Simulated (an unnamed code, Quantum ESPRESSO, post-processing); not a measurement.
# Work function of Ir(100), 5 layers, one monolayer of C on top sites, part 5 of 6

How much energy does it take to lift an electron out of Ir(100), 5 layers, one monolayer of C on top sites, and how far do the settings matter?

Quantum ESPRESSO 7.5; plane-wave DFT, PBE, GBRV ultrasoft pseudopotentials; geometry and cross-check by the unnamed code with PAW datasets.

So far. Step 9 (Ground state: PW91, GBRV ultrasoft): The upper face goes from 6.899 eV (PBE, GBRV) to 6.967 eV, a change of +0.068 eV. Step 10 (Ground state: PBEsol, GBRV ultrasoft): The upper face goes from 6.899 eV (PBE, GBRV) to 6.936 eV, a change of +0.038 eV.

### Step 11. Self-consistent run: revPBE, GBRV ultrasoft

Level of this step: plane-wave DFT, revPBE, GBRV ultrasoft pseudopotentials made under PBE (Quantum ESPRESSO 7.5). input_dft overrides the functional of the files.

Input file gbrv-revpbe.in:

```
&control
  prefix = 'gbrv-revpbe'
  outdir = './out'
  pseudo_dir = './pseudo'
  calculation = 'scf'
  tprnfor = .true.
/
&system
  ibrav = 0
  nat = 6
  ntyp = 2
  ecutwfc = 40
  ecutrho = 200
  input_dft = 'revpbe'
  occupations = 'smearing'
  smearing = 'mv'
  degauss = 0.02
  assume_isolated = 'esm'
  esm_bc = 'bc1'
/
&electrons
  conv_thr = 1e-07
  mixing_beta = 0.4
  electron_maxstep = 120
  mixing_mode = 'local-TF'
/
ATOMIC_SPECIES
  Ir  192.2170  ir_pbe_v1.2.uspp.F.UPF
  C   12.0110  c_pbe_v1.2.uspp.F.UPF
CELL_PARAMETERS angstrom
  2.71529003980000 0.00000000000000 0.00000000000000
  0.00000000000000 2.71529003980000 0.00000000000000
  0.00000000000000 0.00000000000000 26.68000000000000
ATOMIC_POSITIONS crystal
  Ir  0.000000000000 0.000000000000 -0.179224483509
  Ir  0.500000000000 0.500000000000 -0.107260465509
  Ir  0.000000000000 0.000000000000 -0.035296447509
  Ir  0.500000000000 0.500000000000 0.037235272170
  Ir  0.000000000000 0.000000000000 0.114146027258
  C   -0.000000000000 0.000000000000 0.179224483509
K_POINTS automatic
  10 10 1 0 0 0
```

The run is started by

```bash
$ OMP_NUM_THREADS=1 mpirun -n 4 pw.x -nk 4 -in gbrv-revpbe.in > gbrv-revpbe.out
```

The log of the run:

```text
[banner, memory and clock lines left out]
Program PWSCF v.7.5 starts
[citation notice left out]

[...]
Message from routine setup:
[...]
bravais-lattice index     =            0
     lattice parameter (alat)  =       5.1312  a.u.
     unit-cell volume          =    1327.4399 (a.u.)^3
     number of atoms/cell      =            6
     number of atomic types    =            2
     number of electrons       =        79.00
     number of Kohn-Sham states=           48
     kinetic-energy cutoff     =      40.0000  Ry
     charge density cutoff     =     200.0000  Ry
     scf convergence threshold =      1.0E-07
     mixing beta               =       0.4000
     number of iterations used =            8  local-TF  mixing
     Exchange-correlation= REVPBE
                           (   1   4   4   4   0   0   0)

     Effective Screening Medium Method
     Boundary Conditions: Vacuum-Slab-Vacuum
     total charge in unit cell        =   0.0000
     grid points for fit at edges     =        4

[...]
PseudoPot. # 1 for Ir read from file:
     ./pseudo/ir_pbe_v1.2.uspp.F.UPF
     Pseudo is Ultrasoft + core correction, Zval = 15.0
     Generated by new atomic code, or converted to UPF format
     Using radial grid of  983 points,  7 beta functions with:
                l(1) =   0
                l(2) =   0
                l(3) =   1
                l(4) =   1
                l(5) =   1
                l(6) =   2
                l(7) =   2
     Q(r) pseudized with  8 coefficients,  rinner =    1.400   1.400   1.400
                                                       1.400   1.400

     PseudoPot. # 2 for C  read from file:
     ./pseudo/c_pbe_v1.2.uspp.F.UPF
     Pseudo is Ultrasoft + core correction, Zval =  4.0
     Generated by new atomic code, or converted to UPF format
     Using radial grid of  721 points,  4 beta functions with:
                l(1) =   0
                l(2) =   0
                l(3) =   1
                l(4) =   1
     Q(r) pseudized with  8 coefficients,  rinner =    1.100   1.100   1.100

     atomic species   valence    mass     pseudopotential
     Ir               15.00   192.21700     Ir( 1.00)
     C                 4.00    12.01100     C ( 1.00)

      8 Sym. Ops. (no inversion) found

[...]
number of k points=    21  Marzari-Vanderbilt smearing, width (Ry)=  0.0200
[...]
Dense  grid:    63583 G-vectors     FFT dimensions: (  24,  24, 240)

     Smooth grid:    45511 G-vectors     FFT dimensions: (  24,  24, 216)

     Initial potential from superposition of free atoms

     starting charge      76.4998, renormalised to      79.0000

     negative rho (up, down):  1.827E+00 0.000E+00
     Starting wfcs are   64 randomized atomic wfcs

     Self-consistent Calculation

     iteration #  1     ecut=    40.00 Ry     beta= 0.40
     Davidson diagonalization with overlap
     ethr =  1.00E-02,  avg # of iterations =  6.4

     negative rho (up, down):  1.731E+00 0.000E+00

     total energy              =    -918.60285371 Ry
     estimated scf accuracy    <     279.46601760 Ry

     iteration #  2     ecut=    40.00 Ry     beta= 0.40
[...]
negative rho (up, down):  1.588E+00 0.000E+00

[...]
total energy              =    -919.64605488 Ry
     estimated scf accuracy    <      20.90153099 Ry

     iteration #  3     ecut=    40.00 Ry     beta= 0.40
[...]
negative rho (up, down):  1.544E+00 0.000E+00

[...]
total energy              =    -919.78148876 Ry
     estimated scf accuracy    <       1.46389701 Ry

     iteration #  4     ecut=    40.00 Ry     beta= 0.40
[...]
negative rho (up, down):  1.551E+00 0.000E+00

[...]
total energy              =    -920.23203081 Ry
     estimated scf accuracy    <       1.70075411 Ry

     iteration #  5     ecut=    40.00 Ry     beta= 0.40
[...]
negative rho (up, down):  1.569E+00 0.000E+00

[...]
total energy              =    -919.94357014 Ry
     estimated scf accuracy    <       1.00677737 Ry

     iteration #  6     ecut=    40.00 Ry     beta= 0.40
[...]
negative rho (up, down):  1.556E+00 0.000E+00

[...]
total energy              =    -920.08310595 Ry
     estimated scf accuracy    <       1.26285919 Ry

[...]
iteration # 27     ecut=    40.00 Ry     beta= 0.40
[...]
negative rho (up, down):  1.560E+00 0.000E+00

[...]
total energy              =    -920.19174330 Ry
     estimated scf accuracy    <       0.00000259 Ry

     iteration # 28     ecut=    40.00 Ry     beta= 0.40
[...]
negative rho (up, down):  1.560E+00 0.000E+00

[...]
total energy              =    -920.19176653 Ry
     estimated scf accuracy    <       0.00000044 Ry

     iteration # 29     ecut=    40.00 Ry     beta= 0.40
[...]
negative rho (up, down):  1.560E+00 0.000E+00

[...]
total energy              =    -920.19174558 Ry
     estimated scf accuracy    <       0.00000032 Ry

     iteration # 30     ecut=    40.00 Ry     beta= 0.40
[...]
negative rho (up, down):  1.560E+00 0.000E+00

[...]
End of self-consistent calculation

          k = 0.0000 0.0000 0.0000 (  5709 PWs)   bands (ev):

   -56.0730 -56.0080 -55.7073 -55.6605 -55.6605 -55.5156 -55.5156 -55.4056
   -55.2931 -55.2931 -55.1908 -55.1908 -54.8639 -54.8041 -54.8041 -17.7925
   -16.3072 -14.7584 -13.6520 -13.2171 -12.9949 -12.9158 -12.1917 -11.4227
   -10.5971 -10.0256  -9.6982  -9.5282  -9.5282  -8.8629  -8.8629  -8.3514
    -7.9369  -7.8329  -7.8329  -7.4769  -6.9784  -6.3675  -6.3521  -6.3521
    -5.9801  -5.8913  -5.3937  -5.0950  -5.0478  -5.0478  -4.5880  -2.0097

          k = 0.0000 0.1000 0.0000 (  5669 PWs)   bands (ev):

   -56.0614 -56.0051 -55.7611 -55.6529 -55.6473 -55.5668 -55.5143 -55.4072
   -55.3251 -55.2890 -55.2276 -55.1898 -54.8611 -54.8416 -54.8015 -17.6640
   -16.0420 -14.5390 -13.4397 -13.0024 -12.7913 -12.6979 -12.0076 -11.2750
   -10.5111  -9.9123  -9.8202  -9.6299  -9.4511  -9.1864  -8.8757  -8.6700
    -8.2010  -8.0196  -7.4872  -7.3773  -7.0487  -6.8851  -6.8713  -6.3154
    -6.1324  -5.8290  -5.6884  -5.3169  -4.9282  -4.8903  -3.1331  -2.2622

[...]
the Fermi energy is    -6.0966 ev

!    total energy              =    -920.19169690 Ry
     estimated scf accuracy    <       0.00000008 Ry
     smearing contrib. (-TS)   =       0.00034028 Ry
     internal energy E=F+TS    =    -920.19203717 Ry

     The total energy is F=E-TS. E is the sum of the following terms:
     one-electron contribution =   19371.34155512 Ry
     hartree contribution      =   -9699.04817283 Ry
     xc contribution           =    -255.44255084 Ry
     ewald contribution        =  -10337.04286862 Ry

     convergence has been achieved in  30 iterations

     negative rho (up, down):  1.560E+00 0.000E+00

     Forces acting on atoms (cartesian axes, Ry/au):

     atom    1 type  1   force =     0.00000000    0.00000000    0.01512548
     atom    2 type  1   force =     0.00000000    0.00000000   -0.03209118
     atom    3 type  1   force =     0.00000000    0.00000000    0.01112840
     atom    4 type  1   force =     0.00000000    0.00000000    0.00205025
     atom    5 type  1   force =     0.00000000    0.00000000    0.00023922
     atom    6 type  2   force =     0.00000000    0.00000000    0.00349320

     Total force =     0.037402     Total SCF correction =     0.002465

[...]
```

This step gave:

```
free energy                                                    : -12519.8458 eV
Fermi energy                                                   : -6.097 eV
vacuum line at the lower end of the cell, over the Fermi level : 5.387 eV
vacuum line at the upper end of the cell, over the Fermi level : 6.806 eV
```

Electrostatic potential energy of an electron; zero at the Fermi level. Potential energy, planar mean against z:

| z (Å) | potential energy, planar mean (eV) |
| --- | --- |
| -13.0 | 5.39 |
| -12.5 | 5.39 |
| -12.0 | 5.39 |
| -11.5 | 5.39 |
| -11.0 | 5.39 |
| -10.5 | 5.39 |
| -10.0 | 5.39 |
| -9.5 | 5.39 |
| -9.0 | 5.39 |
| -8.5 | 5.38 |
| -8.0 | 5.38 |
| -7.5 | 5.34 |
| -7.0 | 5.22 |
| -6.5 | 4.72 |
| -6.0 | 2.83 |
| -5.5 | -5.18 |
| -5.0 | -20.5 |
| -4.5 | -19.4 |
| -4.0 | -5.56 |
| -3.5 | -9.63 |
| -3.0 | -22.3 |
| -2.5 | -18.1 |
| -2.0 | -4.83 |
| -1.5 | -12.3 |
| -1.0 | -22.9 |
| -0.5 | -15.9 |
| 0.0 | -4.07 |
| 0.5 | -14.0 |
| 1.0 | -22.8 |
| 1.5 | -13.6 |
| 2.0 | -3.03 |
| 2.5 | -12.1 |
| 3.0 | -22.7 |
| 3.5 | -14.9 |
| 4.0 | -0.854 |
| 4.5 | -5.01 |
| 5.0 | -5.43 |
| 5.5 | 3.70 |
| 6.0 | 6.22 |
| 6.5 | 6.69 |
| 7.0 | 6.78 |
| 7.5 | 6.80 |
| 8.0 | 6.81 |
| 8.5 | 6.81 |
| 9.0 | 6.81 |
| 9.5 | 6.81 |
| 10.0 | 6.81 |
| 10.5 | 6.81 |
| 11.0 | 6.81 |
| 11.5 | 6.81 |
| 12.0 | 6.81 |
| 12.5 | 6.81 |
| 13.0 | 6.81 |

The upper face goes from 6.899 eV (PBE, GBRV) to 6.806 eV, a change of -0.093 eV.

### Step 12. Self-consistent run: no dipole correction

What happens without any correction? The same slab is run as a plain periodic cell.

Level of this step: plane-wave DFT, PBE, GBRV ultrasoft pseudopotentials (Quantum ESPRESSO 7.5).

Input file nodip.in:

```
&control
  prefix = 'nodip'
  outdir = './out'
  pseudo_dir = './pseudo'
  calculation = 'scf'
  tprnfor = .true.
/
&system
  ibrav = 0
  nat = 6
  ntyp = 2
  ecutwfc = 40
  ecutrho = 200
  occupations = 'smearing'
  smearing = 'mv'
  degauss = 0.02
/
&electrons
  conv_thr = 1e-07
  mixing_beta = 0.4
  electron_maxstep = 120
  mixing_mode = 'local-TF'
/
ATOMIC_SPECIES
  Ir  192.2170  ir_pbe_v1.2.uspp.F.UPF
  C   12.0110  c_pbe_v1.2.uspp.F.UPF
CELL_PARAMETERS angstrom
  2.71529003980000 0.00000000000000 0.00000000000000
  0.00000000000000 2.71529003980000 0.00000000000000
  0.00000000000000 0.00000000000000 26.68000000000000
ATOMIC_POSITIONS crystal
  Ir  0.000000000000 0.000000000000 0.311094452800
  Ir  0.500000000000 0.500000000000 0.383058470800
  Ir  0.000000000000 0.000000000000 0.455022488800
  Ir  0.500000000000 0.500000000000 0.527554208479
  Ir  0.000000000000 0.000000000000 0.604464963567
  C   -0.000000000000 0.000000000000 0.669543419818
K_POINTS automatic
  10 10 1 0 0 0
```

The run is started by

```bash
$ OMP_NUM_THREADS=1 mpirun -n 4 pw.x -nk 4 -in nodip.in > nodip.out
```

The log of the run:

```text
[banner, memory and clock lines left out]
Program PWSCF v.7.5 starts
[citation notice left out]

[...]
Message from routine setup:
[...]
bravais-lattice index     =            0
     lattice parameter (alat)  =       5.1312  a.u.
     unit-cell volume          =    1327.4399 (a.u.)^3
     number of atoms/cell      =            6
     number of atomic types    =            2
     number of electrons       =        79.00
     number of Kohn-Sham states=           48
     kinetic-energy cutoff     =      40.0000  Ry
     charge density cutoff     =     200.0000  Ry
     scf convergence threshold =      1.0E-07
     mixing beta               =       0.4000
     number of iterations used =            8  local-TF  mixing
     Exchange-correlation= SLA  PW   PBE  PBE
                           (   1   4   3   4   0   0   0)

[...]
PseudoPot. # 1 for Ir read from file:
     ./pseudo/ir_pbe_v1.2.uspp.F.UPF
     Pseudo is Ultrasoft + core correction, Zval = 15.0
     Generated by new atomic code, or converted to UPF format
     Using radial grid of  983 points,  7 beta functions with:
                l(1) =   0
                l(2) =   0
                l(3) =   1
                l(4) =   1
                l(5) =   1
                l(6) =   2
                l(7) =   2
     Q(r) pseudized with  8 coefficients,  rinner =    1.400   1.400   1.400
                                                       1.400   1.400

     PseudoPot. # 2 for C  read from file:
     ./pseudo/c_pbe_v1.2.uspp.F.UPF
     Pseudo is Ultrasoft + core correction, Zval =  4.0
     Generated by new atomic code, or converted to UPF format
     Using radial grid of  721 points,  4 beta functions with:
                l(1) =   0
                l(2) =   0
                l(3) =   1
                l(4) =   1
     Q(r) pseudized with  8 coefficients,  rinner =    1.100   1.100   1.100

     atomic species   valence    mass     pseudopotential
     Ir               15.00   192.21700     Ir( 1.00)
     C                 4.00    12.01100     C ( 1.00)

      8 Sym. Ops. (no inversion) found

[...]
number of k points=    21  Marzari-Vanderbilt smearing, width (Ry)=  0.0200
[...]
Dense  grid:    63583 G-vectors     FFT dimensions: (  24,  24, 240)

     Smooth grid:    45511 G-vectors     FFT dimensions: (  24,  24, 216)

     Initial potential from superposition of free atoms

     starting charge      76.4998, renormalised to      79.0000

     negative rho (up, down):  1.824E+00 0.000E+00
     Starting wfcs are   64 randomized atomic wfcs

     Self-consistent Calculation

     iteration #  1     ecut=    40.00 Ry     beta= 0.40
     Davidson diagonalization with overlap
     ethr =  1.00E-02,  avg # of iterations =  4.2

     negative rho (up, down):  1.679E+00 0.000E+00

     total energy              =    -919.99517305 Ry
     estimated scf accuracy    <      98.20869639 Ry

     iteration #  2     ecut=    40.00 Ry     beta= 0.40
[...]
negative rho (up, down):  1.549E+00 0.000E+00

[...]
total energy              =    -919.84123263 Ry
     estimated scf accuracy    <      11.44648975 Ry

     iteration #  3     ecut=    40.00 Ry     beta= 0.40
[...]
negative rho (up, down):  1.538E+00 0.000E+00

[...]
total energy              =    -920.01687670 Ry
     estimated scf accuracy    <       1.01587610 Ry

     iteration #  4     ecut=    40.00 Ry     beta= 0.40
[...]
negative rho (up, down):  1.546E+00 0.000E+00

[...]
total energy              =    -920.00088548 Ry
     estimated scf accuracy    <       0.51851963 Ry

     iteration #  5     ecut=    40.00 Ry     beta= 0.40
[...]
negative rho (up, down):  1.557E+00 0.000E+00

[...]
total energy              =    -919.99506694 Ry
     estimated scf accuracy    <       0.34502845 Ry

     iteration #  6     ecut=    40.00 Ry     beta= 0.40
[...]
negative rho (up, down):  1.578E+00 0.000E+00

[...]
total energy              =    -920.00163918 Ry
     estimated scf accuracy    <       0.05664246 Ry

[...]
iteration # 17     ecut=    40.00 Ry     beta= 0.40
[...]
negative rho (up, down):  1.557E+00 0.000E+00

[...]
total energy              =    -920.00119397 Ry
     estimated scf accuracy    <       0.00000466 Ry

     iteration # 18     ecut=    40.00 Ry     beta= 0.40
[...]
negative rho (up, down):  1.557E+00 0.000E+00

[...]
total energy              =    -920.00118580 Ry
     estimated scf accuracy    <       0.00000257 Ry

     iteration # 19     ecut=    40.00 Ry     beta= 0.40
[...]
negative rho (up, down):  1.557E+00 0.000E+00

[...]
total energy              =    -920.00118593 Ry
     estimated scf accuracy    <       0.00000032 Ry

     iteration # 20     ecut=    40.00 Ry     beta= 0.40
[...]
negative rho (up, down):  1.557E+00 0.000E+00

[...]
End of self-consistent calculation

          k = 0.0000 0.0000 0.0000 (  5709 PWs)   bands (ev):

   -44.4014 -44.3357 -44.0331 -43.9857 -43.9857 -43.8406 -43.8406 -43.7306
   -43.6186 -43.6186 -43.5161 -43.5161 -43.1929 -43.1324 -43.1324  -6.1503
    -4.6722  -3.1218  -2.0117  -1.5815  -1.3545  -1.2766  -0.5515   0.2176
     1.0436   1.6163   1.9323   2.1141   2.1141   2.7823   2.7823   3.2962
     3.7033   3.8135   3.8135   4.1718   4.6704   5.2827   5.2966   5.2966
     5.6539   5.7608   6.2592   6.5567   6.6024   6.6024   7.0576   9.6504

          k = 0.0000 0.1000 0.0000 (  5669 PWs)   bands (ev):

   -44.3900 -44.3326 -44.0869 -43.9780 -43.9727 -43.8921 -43.8394 -43.7321
   -43.6507 -43.6146 -43.5529 -43.5151 -43.1901 -43.1699 -43.1297  -6.0208
    -4.4069  -2.9024  -1.7993  -1.3666  -1.1507  -1.0585  -0.3672   0.3655
     1.1298   1.7294   1.8131   2.0128   2.1912   2.4585   2.7695   2.9706
     3.4458   3.6267   4.1623   4.2690   4.5997   4.7636   4.7711   5.3352
     5.5104   5.8220   5.9631   6.3345   6.7142   6.7605   8.5202   9.3925

[...]
the Fermi energy is     5.5522 ev

!    total energy              =    -920.00118604 Ry
     estimated scf accuracy    <       0.00000006 Ry
     smearing contrib. (-TS)   =       0.00032375 Ry
     internal energy E=F+TS    =    -920.00150980 Ry

     The total energy is F=E-TS. E is the sum of the following terms:
     one-electron contribution =   -9433.81027871 Ry
     hartree contribution      =    4737.37682222 Ry
     xc contribution           =    -255.20576076 Ry
     ewald contribution        =    4031.63770745 Ry

     convergence has been achieved in  20 iterations

     negative rho (up, down):  1.557E+00 0.000E+00

     Forces acting on atoms (cartesian axes, Ry/au):

     atom    1 type  1   force =     0.00000000    0.00000000    0.02075619
     atom    2 type  1   force =     0.00000000    0.00000000   -0.03238981
     atom    3 type  1   force =     0.00000000    0.00000000    0.01095944
     atom    4 type  1   force =     0.00000000    0.00000000    0.00152961
     atom    5 type  1   force =     0.00000000    0.00000000   -0.00310620
     atom    6 type  2   force =     0.00000000    0.00000000    0.00225078

     Total force =     0.040213     Total SCF correction =     0.001157

[...]
```

### Step 13. Potential by pp.x

Input file nodip.pot.in:

```
&inputpp
  prefix = 'nodip'
  outdir = './out'
  filplot = 'nodip.pot.dat'
  plot_num = 11
/
```

The run is started by

```bash
$ OMP_NUM_THREADS=1 mpirun -n 4 pp.x -in nodip.pot.in > nodip.pot.out
```

The potential energy, planar mean oscillates, so the rows of the table below give means over windows of 2 Å about each position, cut where the curve ends. Its maxima inside the range that stand out by 2 % of the span (Å: eV): 9.2: -3.90, 11.2: -4.36, 13.1: -3.98, 15.1: -2.97, 17.2: -0.417. Its minima: 8.3: -22.3, 10.2: -23.0, 12.1: -23.0, 14.1: -22.7, 16.1: -22.7, 17.9: -7.89.

Electrostatic potential energy of an electron; zero at the Fermi level. Table of potential energy, planar mean by z; means over each step:

| z (Å) | potential energy, planar mean (eV) |
| --- | --- |
| 1.00 | 6.05 |
| 3.00 | 5.86 |
| 5.00 | 5.64 |
| 7.00 | -0.0164 |
| 9.00 | -14.0 |
| 11.00 | -14.5 |
| 13.00 | -14.2 |
| 15.00 | -12.8 |
| 17.00 | -9.56 |
| 19.00 | 4.05 |
| 21.00 | 6.68 |
| 23.00 | 6.49 |
| 25.00 | 6.30 |

The vacuum now slopes by 95 meV/Å: the images' field stands in it, and it also polarises the slab.

### Step 14. All levels side by side

All levels:

| level | upper face (eV) | lower face (eV) | dipole (e Å) | CPU time (s) |
| --- | --- | --- | --- | --- |
| QE PBE GBRV, sawtooth | 6.895 | 5.52 | -0.05605 | - |
| QE PBE GBRV, ESM bc1 | 6.899 | 5.513 | - | - |
| QE PW91 GBRV ultrasoft, ESM bc1 | 6.967 | 5.557 | - | - |
| QE PBEsol GBRV ultrasoft, ESM bc1 | 6.936 | 5.642 | - | - |
| QE revPBE GBRV ultrasoft, ESM bc1 | 6.806 | 5.387 | - | - |
| QE PBE GBRV, periodic uncorrected (sloping vacuum, so no single level) | 6.434 | 5.901 | - | - |
| unnamed-code PBE PAW, sawtooth (time of the whole relaxation) | 6.906 | 5.532 | -0.05597 | 116.3 |

The times are CPU seconds on a shared host.

[end of part 5 of 6]

[Logs are printed without paths, hosts, clocks, repeated set-up lines and the standing remarks that a program may print on its own settings, such as how far it seeks lower states.]

[Hosts, paths, dates, database ids (printed as entryN), source tags and the programs' standing remarks are cut or masked in the printed files.]

[Maps of the electrostatic potential energy from the unnamed code leave out the sawtooth potential of an applied field or a dipole correction, so their vacuum need not be flat; planar profiles and work functions include it.]
